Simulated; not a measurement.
# Simulated STM of Pd(110)-(2x1)-La surface alloy, part 2 of 3

Aim: Tersoff-Hamann images and vacuum spectra of Pd(110)-(2x1)-La surface alloy.

Plane-wave DFT, PBE, built-in PAW (the session's first sound run).

So far, work function, upper face (eV): step 2 (relaxation) 2.61.

## Step 3: Images and spectra

This step: plane-wave DFT, PBE, built-in PAW; Tersoff-Hamann images.

In the Tersoff-Hamann model the current follows the density of the states between the Fermi level and the bias, at the tip's place. That density is a faint tail, so the mesh is dense, empty bands are added and converged tightly, and narrow windows give the spectrum.

Contents of input.yaml:

```yaml
crystal:
  lattice:
    - [3.89, 0.0, 0.0]
    - [0.0, 5.5012907576, 0.0]
    - [0.0, 0.0, 23.8892907576]
  atoms:
    - { symbol: Pd, position: [0.0, 0.0, 0.3558079679] }
    - { symbol: Pd, position: [0.0, 0.5, 0.3558079679] }
    - { symbol: Pd, position: [0.5, 0.25, 0.4133786469] }
    - { symbol: Pd, position: [0.5, 0.75, 0.4133786469] }
    - { symbol: Pd, position: [0.0, 0.0, 0.4728090086] }
    - { symbol: Pd, position: [0.0, 0.5, 0.4738011324] }
    - { symbol: Pd, position: [0.5, 0.2507419066, 0.5351094235] }
    - { symbol: Pd, position: [0.5, 0.7492580934, 0.5351094235] }
    - { symbol: Pd, position: [0.0, 0.0, 0.5922299938] }
    - { symbol: La, position: [0.0, 0.5, 0.6036811009] }
kpoints:
  mp_grid: { grid: [16, 12, 1] }
hamiltonian:
  xc: pbe
scf:
  occupations: { method: fermi_dirac, width: 0.05 }
  convergence: { dr2_threshold: 1.0e-09 }
  n_extra_bands: 22
efield:
  axis: 3
  dipole_correction: true
  ramp_position: 0.97
  ramp_width: 0.06
output:
  band_densities:
    - { e_range: [-0.3, 0] }
    - { e_range: [-1.0, 0] }
    - { e_range: [-2.0, 0] }
    - { e_range: [0, 0.3] }
    - { e_range: [0, 1.0] }
    - { e_range: [0, 2.0] }
    - { e_range: [-2.0, -1.8] }
    - { e_range: [-1.8, -1.6] }
    - { e_range: [-1.6, -1.4] }
    - { e_range: [-1.4, -1.2] }
    - { e_range: [-1.2, -1.0] }
    - { e_range: [-1.0, -0.8] }
    - { e_range: [-0.8, -0.6] }
    - { e_range: [-0.6, -0.4] }
    - { e_range: [-0.4, -0.2] }
    - { e_range: [-0.2, 0.0] }
    - { e_range: [0.0, 0.2] }
    - { e_range: [0.2, 0.4] }
    - { e_range: [0.4, 0.6] }
    - { e_range: [0.6, 0.8] }
    - { e_range: [0.8, 1.0] }
    - { e_range: [1.0, 1.2] }
    - { e_range: [1.2, 1.4] }
    - { e_range: [1.4, 1.6] }
    - { e_range: [1.6, 1.8] }
    - { e_range: [1.8, 2.0] }
  band_residual_tolerance: 0.0001
  dos: { projected: true, e_range: [-5, 4] }
  write_potential: true
  write_density: true
  volumetric_format: npy
```

The run is started by

```
> dft run input.yaml --threads 4 --pin off --max-ram 6144MiB --backend cpu --events-out ev --progress --plain --runs-dir out
```

Numbers of over 12 decimals in the logs are rounded to 6 here.

What it wrote:

```text
La: projections on atomic orbitals take those of the free atom [Kr 4d10] 4f0 5s2 5p6 5d1 6s2, of charge +0.00 (hamiltonian.pseudopotentials.projection_atoms); the dataset's partial waves leave at most 1.9e-5 of an orbital's norm unspanned inside its sphere
[...]
Crystal: 10 atoms, lattice volume = 511.231 Å³
Basis set: ecut = 420 eV, 10013 PW (Γ)
Bands: 109, of which v1, the nominal top of the filled ones, is band 87 counted from 1 (86 counted from 0)
Symmetry: 4 space group operations
[...]
k-points: 63 of 192
[...]
SCF iter   1: F=—  HF=-69005.004676 eV  |F-HF|=—  |Δ(HF+E_count)|=         —  Δρ=9.00e-3  dr2=5.20e0  ethr=1.77e-3  p=0.312 e·Å  D=1.10e-1 V/Å  ΔV_dip=-2.64 eV  dr2_dipole=1.98e0  V_vac-E_F(+/−)=2.22/4.86 eV  ⟨swp⟩=7.6  Hψ=27653  notcnv=0  defer=316
[...]
SCF iter  15: F=-69004.873629 eV  HF=-69004.873629 eV  |F-HF|=1.56e-9  |Δ(HF+E_count)|=   6.93e-9  Δρ=2.72e-7  dr2=8.65e-10  ethr=1.00e-12  p=0.269 e·Å  D=9.51e-2 V/Å  ΔV_dip=-2.27 eV  dr2_dipole=5.35e-11  V_vac-E_F(+/−)=2.59/4.86 eV  ⟨swp⟩=18.1  Hψ=27734  notcnv=0
SCF 1 converged in 15 iterations: F = -69004.873629 eV  dr2 = 8.65e-10
[...]
SCF converged after 15 iterations
Free energy (F): -69004.873629 eV
[...]
Internal energy: -69004.735431 eV  (E = F + TS)
E sigma→0 (E₀):  -69004.804530 eV
Entropy (-TS):   -0.138198 eV (-13.820 meV/atom)
Fermi energy:    3.469754 eV
Dipole field:    D = 0.095125 V/Å  (p = 0.268751 e·Å, saw-weighted, corrected)
Work function:   Φ+ = 2.5879 eV   Φ− = 4.8603 eV
[...]
--- Band table (eV; the first three rows and the last of 63) ---
  k-point 0: bands = [... 83 lower, 3.2257, 3.3940, 3.4432, 3.5508, 3.6249, 4.2404, 4.4645, 5.3849, ... 18 higher]
  k-point 1: bands = [... 83 lower, 3.2434, 3.4132, 3.4404, 3.5501, 3.5831, 4.1419, 4.4740, 5.2893, ... 18 higher]
  k-point 2: bands = [... 83 lower, 3.2366, 3.4248, 3.4548, 3.4821, 3.5569, 3.8542, 4.4916, 4.6253, ... 18 higher]
  k-point 62: bands = [... 83 lower, 2.8438, 3.0100, 3.0677, 3.8498, 3.8828, 4.1046, 4.9302, 5.1424, ... 18 higher]
--- Band densities, each state counted as filled ---
  window                                       electrons  max residual (eV)  cut levels
  e_range: [-0.3, 0]                            5.437500             3.9e-6           0
  e_range: [-1, 0]                             19.291667             3.9e-6           0
  e_range: [-2, 0]                             39.364583             3.9e-6           0
  e_range: [0, 0.3]                             2.875000             4.5e-5           0
  e_range: [0, 1]                               5.489583             4.9e-5           0
  e_range: [0, 2]                              11.895833             4.9e-5           0
  e_range: [-2, -1.8]                           3.979167             2.6e-6           0
  e_range: [-1.8, -1.6]                         3.718750             2.7e-6           0
  e_range: [-1.6, -1.4]                         3.802083             2.5e-6           0
  e_range: [-1.4, -1.2]                         4.364583             2.8e-6           0
  e_range: [-1.2, -1]                           4.208333             2.7e-6           0
  e_range: [-1, -0.8]                           3.843750             2.8e-6           0
  e_range: [-0.8, -0.6]                         3.937500             2.8e-6           0
  e_range: [-0.6, -0.4]                         4.260417             2.7e-6           0
  e_range: [-0.4, -0.2]                         3.364583             2.7e-6           0
  e_range: [-0.2, 0]                            3.885417             3.9e-6           0
  e_range: [0, 0.2]                             2.479167             4.4e-5           0
  e_range: [0.2, 0.4]                           0.885417             4.9e-5           0
  e_range: [0.4, 0.6]                           0.416667             4.6e-5           0
  e_range: [0.6, 0.8]                           0.958333             3.3e-5           0
  e_range: [0.8, 1]                             0.750000             4.3e-5           0
  e_range: [1, 1.2]                             1.375000             3.9e-5           0
  e_range: [1.2, 1.4]                           0.968750             3.1e-5           0
  e_range: [1.4, 1.6]                           1.052083             3.4e-5           0
  e_range: [1.6, 1.8]                           1.333333             3.1e-5           0
  e_range: [1.8, 2]                             1.677083             3.3e-5           0
```

It took 95 s on 4 threads of Intel Xeon Platinum 8488C (Sapphire Rapids), shared host; peak memory 3.8 GiB.

Numbers from this step:

```
energy at zero smearing        : -69004.8045 eV
work function, upper face      : 2.588 eV
work function, lower face      : 4.860 eV
dipole along the normal        : 0.2688 e·Å
decay constant at -0.3 V       : 0.7455 Å⁻¹
decay constant at -1 V         : 0.8085 Å⁻¹
decay constant at -2 V         : 0.8610 Å⁻¹
decay constant at +0.3 V       : 0.7531 Å⁻¹
decay constant at +1 V         : 0.7229 Å⁻¹
step between the vacuum levels : -2.272 eV
```

Tip height over the top atom over a1 and a2. Constant current at the density 2.614e-05 e/Å^3, sample bias +0.3 V.

Ten even steps from '_' (4.94 Å) to '@' (5.06 Å):
```
@@@@@@@@@@%%%%%%######************######%%%%%%@@@@@@@@
@@@@@@%%%%%%%%######****************######%%%%%%%%@@@@
%%%%%%%%######********++++++++++++********######%%%%%%
########******++++++++============++++++++******######
******++++++++========------------========++++++++****
==============--------::::::::::::--------============
------------::::::::................::::::::----------
::::::::::::::........____________........::::::::::::
::::::::..........____________________..........::::::
::::::..........________________________..........::::
::::::::..........____________________..........::::::
::::::::::::::........____________........::::::::::::
------------::::::::................::::::::----------
==============--------::::::::::::--------============
******++++++++========------------========++++++++****
########******++++++++============++++++++******######
%%%%%%%%######********++++++++++++********######%%%%%%
@@@@@@%%%%%%%%######****************######%%%%%%%%@@@@
@@@@@@@@@@%%%%%%######************######%%%%%%@@@@@@@@
@@@@@@@@@@%%%%%%########********########%%%%%%@@@@@@@@
```
Columns: a1 from 0 to 0.963; rows upwards: a2 from 0 to 0.95.

Tip height over the top atom over a1 and a2. Constant current at the density 2.514e-05 e/Å^3, sample bias -1 V.

Values in Å, 12 rows by 16 columns, each cell a mean:
```
5.011 5.009 5.004 4.997 4.990 4.982 4.976 4.972 4.971 4.973 4.979 4.985 4.993 5.001 5.006 5.010
5.012 5.010 5.006 4.999 4.992 4.985 4.979 4.975 4.974 4.976 4.981 4.988 4.995 5.002 5.008 5.011
5.015 5.013 5.009 5.002 4.996 4.989 4.984 4.980 4.980 4.981 4.986 4.992 4.998 5.005 5.011 5.014
5.020 5.018 5.015 5.009 5.002 4.996 4.990 4.987 4.986 4.988 4.992 4.998 5.005 5.011 5.016 5.020
5.025 5.024 5.020 5.014 5.007 5.001 4.995 4.992 4.991 4.993 4.998 5.003 5.010 5.016 5.022 5.024
5.027 5.026 5.022 5.016 5.010 5.004 4.998 4.995 4.994 4.996 5.000 5.006 5.013 5.019 5.024 5.027
5.026 5.025 5.021 5.015 5.009 5.002 4.997 4.993 4.992 4.994 4.999 5.005 5.011 5.018 5.023 5.026
5.022 5.021 5.017 5.011 5.004 4.998 4.992 4.989 4.988 4.990 4.995 5.000 5.007 5.013 5.019 5.022
5.017 5.015 5.011 5.005 4.998 4.992 4.986 4.983 4.982 4.984 4.989 4.994 5.001 5.008 5.013 5.016
5.012 5.011 5.007 5.000 4.993 4.986 4.980 4.977 4.976 4.978 4.983 4.989 4.996 5.003 5.008 5.012
5.011 5.009 5.005 4.998 4.990 4.983 4.977 4.973 4.972 4.974 4.979 4.986 4.993 5.001 5.007 5.010
5.011 5.008 5.004 4.996 4.989 4.982 4.975 4.971 4.970 4.972 4.978 4.984 4.992 5.000 5.006 5.009
```
Columns: a1 from 0 to 0.963; rows upwards: a2 from 0 to 0.95.

Tip height over the top atom over a1 and a2. Constant current at the density 9.542e-04 e/Å^3, sample bias -2 V.

Ten even steps from '_' (2.91 Å) to '@' (3.13 Å):
```
@@@@@@@@%%##**++==----::........::----==++**##%%@@@@@@
@@@@@@%%%%##**++==--::::........::::--==++**##%%%%@@@@
%%%%%%####**++++==--::............::--==++++**####%%%%
######****++++==--::....________....::--==++++****####
******++++====--::::..____________..::::--====++++****
++++++++====--::::....____________....::::--====++++++
========------::....________________....::------======
======------::::....________________....::::------====
----------::::::....________________....::::::--------
----------::::::....________________....::::::--------
----------::::::....________________....::::::--------
======------::::....________________....::::------====
========------::....________________....::------======
++++++++====--::::....____________....::::--====++++++
******++++====--::::..____________..::::--====++++****
######****++++==--::....________....::--==++++****####
%%%%%%####**++++==--::............::--==++++**####%%%%
@@@@@@%%%%##**++==--::::........::::--==++**##%%%%@@@@
@@@@@@@@%%##**++==----::........::----==++**##%%@@@@@@
@@@@@@@@%%####**++==--::........::--==++**####%%@@@@@@
```
Columns: a1 from 0 to 0.963; rows upwards: a2 from 0 to 0.95.

Tip height over the top atom over a1 and a2. Constant current at the density 3.041e-05 e/Å^3, sample bias -2 V.

Values in Å, 12 rows by 16 columns, each cell a mean:
```
5.021 5.019 5.015 5.009 5.001 4.995 4.988 4.985 4.984 4.986 4.991 4.997 5.004 5.012 5.017 5.021
5.018 5.017 5.013 5.006 5.000 4.993 4.987 4.983 4.982 4.985 4.989 4.996 5.002 5.009 5.015 5.018
5.015 5.014 5.010 5.004 4.998 4.992 4.986 4.983 4.982 4.984 4.988 4.994 5.000 5.007 5.012 5.014
5.014 5.012 5.008 5.003 4.997 4.991 4.986 4.983 4.982 4.984 4.988 4.993 4.999 5.005 5.010 5.013
5.014 5.012 5.009 5.003 4.997 4.992 4.987 4.983 4.982 4.984 4.989 4.994 5.000 5.006 5.010 5.013
5.014 5.012 5.009 5.004 4.998 4.992 4.987 4.984 4.983 4.985 4.989 4.994 5.000 5.006 5.010 5.013
5.014 5.012 5.009 5.003 4.997 4.992 4.987 4.984 4.983 4.985 4.989 4.994 5.000 5.006 5.010 5.013
5.014 5.012 5.008 5.003 4.997 4.991 4.986 4.983 4.982 4.984 4.988 4.993 4.999 5.005 5.010 5.013
5.014 5.012 5.009 5.003 4.997 4.991 4.986 4.983 4.982 4.984 4.988 4.993 4.999 5.006 5.010 5.013
5.017 5.016 5.012 5.005 4.999 4.992 4.987 4.983 4.982 4.984 4.989 4.995 5.002 5.008 5.014 5.016
5.020 5.018 5.014 5.008 5.001 4.994 4.988 4.984 4.983 4.985 4.990 4.997 5.004 5.011 5.016 5.020
5.022 5.020 5.016 5.009 5.002 4.995 4.989 4.985 4.984 4.986 4.991 4.998 5.005 5.012 5.018 5.021
```
Columns: a1 from 0 to 0.963; rows upwards: a2 from 0 to 0.95.

Density over a1 and a2. Constant height 5 Å over the top atom, sample bias -0.3 V.

Ten even steps from '0' (1.49 × 1e-5 e/Å³) to '9' (1.65 × 1e-5 e/Å³):
```
999887665433322333456678899
998877654433222233445677889
888776654332222223345667788
777765543322211222334556777
666655433221111112233455666
665554332211100111223345556
555444322110000001122344455
554443321100000000112334445
444433221100000000112233444
444433221100000000112233444
444433221100000000112233444
554443321100000000112334445
555444322110000001122344455
665554332211100111223345556
666655433221111112233455666
777765543322211222334556777
888776654332222223345667788
998877654433222233445677889
999887665433322333456678899
999987765443322334456778999
```
Columns: a1 from 0 to 0.963; rows upwards: a2 from 0 to 0.95.

Table of local density of states 4 A over the top atom by energy, zero at the Fermi level; values in e/(Å³ eV):

| energy (eV) | mean over the cell | over La (atom 10) | over Pd (atom 9) |
| --- | --- | --- | --- |
| -1.90 | 2.8e-5 | 3.6e-5 | 2.7e-5 |
| -1.70 | 2.6e-5 | 2.9e-5 | 3.1e-5 |
| -1.50 | 4.7e-5 | 3.4e-5 | 7.1e-5 |
| -1.30 | 4.1e-5 | 3.1e-5 | 5.3e-5 |
| -1.10 | 6.7e-5 | 5.5e-5 | 7.8e-5 |
| -0.90 | 6.7e-5 | 6.4e-5 | 7.9e-5 |
| -0.70 | 6.5e-5 | 7.8e-5 | 6.0e-5 |
| -0.50 | 1.3e-4 | 1.7e-4 | 1.1e-4 |
| -0.30 | 4.7e-5 | 4.0e-5 | 6.3e-5 |
| -0.10 | 3.5e-4 | 3.5e-4 | 3.8e-4 |
| 0.10 | 4.7e-4 | 4.4e-4 | 5.4e-4 |
| 0.30 | 3.6e-4 | 3.1e-4 | 4.2e-4 |
| 0.50 | 2.9e-4 | 2.0e-4 | 3.8e-4 |
| 0.70 | 5.8e-4 | 6.2e-4 | 5.9e-4 |
| 0.90 | 7.2e-4 | 7.0e-4 | 7.0e-4 |
| 1.10 | 0.00488 | 0.00591 | 0.00431 |
| 1.30 | 0.00226 | 0.00304 | 0.00142 |
| 1.50 | 0.00602 | 0.0102 | 0.00241 |
| 1.70 | 0.00232 | 0.00304 | 0.00170 |
| 1.90 | 0.00272 | 0.00498 | 0.00117 |

States from 0 to 0.3 eV. Planar mean of the window's density against height over the top atom:

| height over the top atom (Å) | planar mean of the window's density (e/Å³) |
| --- | --- |
| 1.50 | 0.00317 |
| 1.75 | 0.00248 |
| 2.00 | 0.00189 |
| 2.25 | 0.00141 |
| 2.50 | 0.00104 |
| 2.75 | 7.5e-4 |
| 3.00 | 5.3e-4 |
| 3.25 | 3.8e-4 |
| 3.50 | 2.6e-4 |
| 3.75 | 1.8e-4 |
| 4.00 | 1.2e-4 |
| 4.25 | 8.5e-5 |
| 4.50 | 5.8e-5 |
| 4.75 | 3.9e-5 |
| 5.00 | 2.6e-5 |
| 5.25 | 1.7e-5 |
| 5.50 | 1.2e-5 |
| 5.75 | 7.7e-6 |
| 6.00 | 5.0e-6 |
| 6.25 | 3.3e-6 |
| 6.50 | 2.2e-6 |
| 6.75 | 1.4e-6 |
| 7.00 | 9.2e-7 |
| 7.25 | 6.0e-7 |

Projected DOS per atom over height of the atomic layer and energy from the Fermi level. Layers: Pd2 Pd2 Pd2 Pd2 LaPd from below.

Ten even steps from '_' (0.0 states/eV) to '@' (10.8 states/eV), each cell a mean:
```
__________
________..
________..
________@@
________==
________..
________..
________..
__________
......____
::::..____
::......__
::..::....
::........
::..::....
::..::::::
..........
..::......
__....::..
__..::::..
__..::::__
__________
```
Columns: height of the atomic layer (Å) from 8.5 to 14.3; rows upwards: energy from the Fermi level (eV) from -4.97 to 3.92.

Band density in the cb plane at fractional x = 0.000, with atoms of Pd and La within 0.2 Å of it.

Values in Å⁻³, 8 rows by 16 columns, each cell a mean:
```
0.00 0.09 0.32 0.04 0.08 0.21 0.02 0.02 0.02 0.01 0.00 0.00 0.00 0.00 0.00 0.00
0.00 0.01 0.03 0.00 0.01 0.02 0.00 0.00 0.00 0.00 0.00 0.00 0.00 0.00 0.00 0.00
0.00 0.02 0.07 0.01 0.02 0.05 0.00 0.00 0.00 0.00 0.00 0.00 0.00 0.00 0.00 0.00
0.00 0.07 0.35 0.04 0.06 0.22 0.01 0.00 0.01 0.00 0.00 0.00 0.00 0.00 0.00 0.00
0.00 0.05 0.29 0.03 0.05 0.18 0.01 0.00 0.01 0.00 0.00 0.00 0.00 0.00 0.00 0.00
0.00 0.01 0.03 0.00 0.01 0.02 0.00 0.00 0.00 0.00 0.00 0.00 0.00 0.00 0.00 0.00
0.00 0.02 0.07 0.01 0.01 0.05 0.00 0.00 0.01 0.01 0.00 0.00 0.00 0.00 0.00 0.00
0.01 0.12 0.42 0.06 0.14 0.30 0.03 0.02 0.03 0.01 0.00 0.00 0.00 0.00 0.00 0.00
```
Columns run along c (16.0 Å, from fractional 0.26 to 0.93 of the cell), rows up along b (5.5 Å). Atoms in or near the plane, at fractional coordinates: Pd at (0.36, 0.00), Pd at (0.36, 0.50), Pd at (0.47, 0.00), Pd at (0.47, 0.50), Pd at (0.59, 0.00), La at (0.60, 0.50).

Band density in the cb plane at fractional x = 0.000, with atoms of Pd and La within 0.2 Å of it.

Values in Å⁻³, 8 rows by 16 columns, each cell a mean:
```
0.0 0.3 1.0 0.2 0.4 0.8 0.1 0.1 0.1 0.0 0.0 0.0 0.0 0.0 0.0 0.0
0.0 0.0 0.1 0.0 0.0 0.1 0.0 0.0 0.0 0.0 0.0 0.0 0.0 0.0 0.0 0.0
0.0 0.1 0.2 0.0 0.1 0.2 0.0 0.0 0.0 0.0 0.0 0.0 0.0 0.0 0.0 0.0
0.0 0.4 1.4 0.2 0.3 0.8 0.1 0.0 0.0 0.0 0.0 0.0 0.0 0.0 0.0 0.0
0.0 0.3 1.0 0.2 0.3 0.7 0.1 0.0 0.0 0.0 0.0 0.0 0.0 0.0 0.0 0.0
0.0 0.0 0.1 0.0 0.0 0.1 0.0 0.0 0.0 0.0 0.0 0.0 0.0 0.0 0.0 0.0
0.0 0.1 0.2 0.0 0.1 0.2 0.0 0.0 0.0 0.0 0.0 0.0 0.0 0.0 0.0 0.0
0.0 0.4 1.4 0.2 0.5 1.0 0.1 0.2 0.2 0.0 0.0 0.0 0.0 0.0 0.0 0.0
```
Columns run along c (16.0 Å, from fractional 0.26 to 0.93 of the cell), rows up along b (5.5 Å). Atoms in or near the plane, at fractional coordinates: Pd at (0.36, 0.00), Pd at (0.36, 0.50), Pd at (0.47, 0.00), Pd at (0.47, 0.50), Pd at (0.59, 0.00), La at (0.60, 0.50).

(Part 2 of 3 ends here.)

[Logs are printed without paths, hosts, clocks, repeated set-up lines and the standing remarks that a program may print on its own settings, such as how far it seeks lower states.]

[Hosts, paths, dates, database ids (printed as entryN), source tags and the programs' standing remarks are cut or masked in the printed files.]
